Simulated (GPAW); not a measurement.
# Calculated records

```cif
data_ccl
_symmetry_space_group_name_H-M 'P 1'
_symmetry_Int_Tables_number 1
_cell_length_a 2.9121
_cell_length_b 2.9121
_cell_length_c 22.0182
_cell_angle_alpha 90.000
_cell_angle_beta 90.000
_cell_angle_gamma 120.000
_cell_volume 161.71
loop_
_atom_site_label
_atom_site_type_symbol
_atom_site_fract_x
_atom_site_fract_y
_atom_site_fract_z
_atom_site_occupancy
Cl1 Cl 0.66667 0.33333 0.40875 1
C2 C 0.66667 0.33333 0.48846 1
C3 C 0.33333 0.66667 0.51154 1
Cl4 Cl 0.33333 0.66667 0.59125 1
_calc_subject 'STM contrast on Cl-CC-Cl chair monolayer'
_calc_method 'GPAW, PAW setups; slab in vacuum (and 1 further level or step)'
_calc_program 'GPAW 26.7.0'
_calc_settings_of_one_run 'mode pw, cutoff 500 eV, PBE, k mesh (12, 12), fermi-dirac smearing, smearing width 0.05 eV, nbands 160, dipole on, probe 6.8 Å, height 4 Å, vac 9 Å, STM (-0.5, 0.5) V'
_calc_cost '2 runs, 4.1 min in all on 1 thread of AMD EPYC 9R14 (Zen 4), shared host (the runs of this entry)'
_calc_notes 'The layer’s cell and atoms come from the relaxation; spin-orbit coupling and temperature are left out.'
_calc_work_function_both_faces_fermi_level_placed_in_the_gap_by_the_smearing '3.17 eV'
_calc_ionisation_energy_from_the_upper_face_highest_filled_level_on_the_mesh '3.95 eV'
_calc_electron_affinity_from_the_upper_face_lowest_empty_kohn_sham_level_on_the_mesh '2.44 eV'
_calc_dipole_along_the_normal '1.5e-4 e Å'
```

[Logs are printed without paths, hosts, clocks, repeated set-up lines and the standing remarks that a program may print on its own settings, such as how far it seeks lower states.]

[Hosts, paths, dates, database ids (printed as entryN), source tags and the programs' standing remarks are cut or masked in the printed files.]
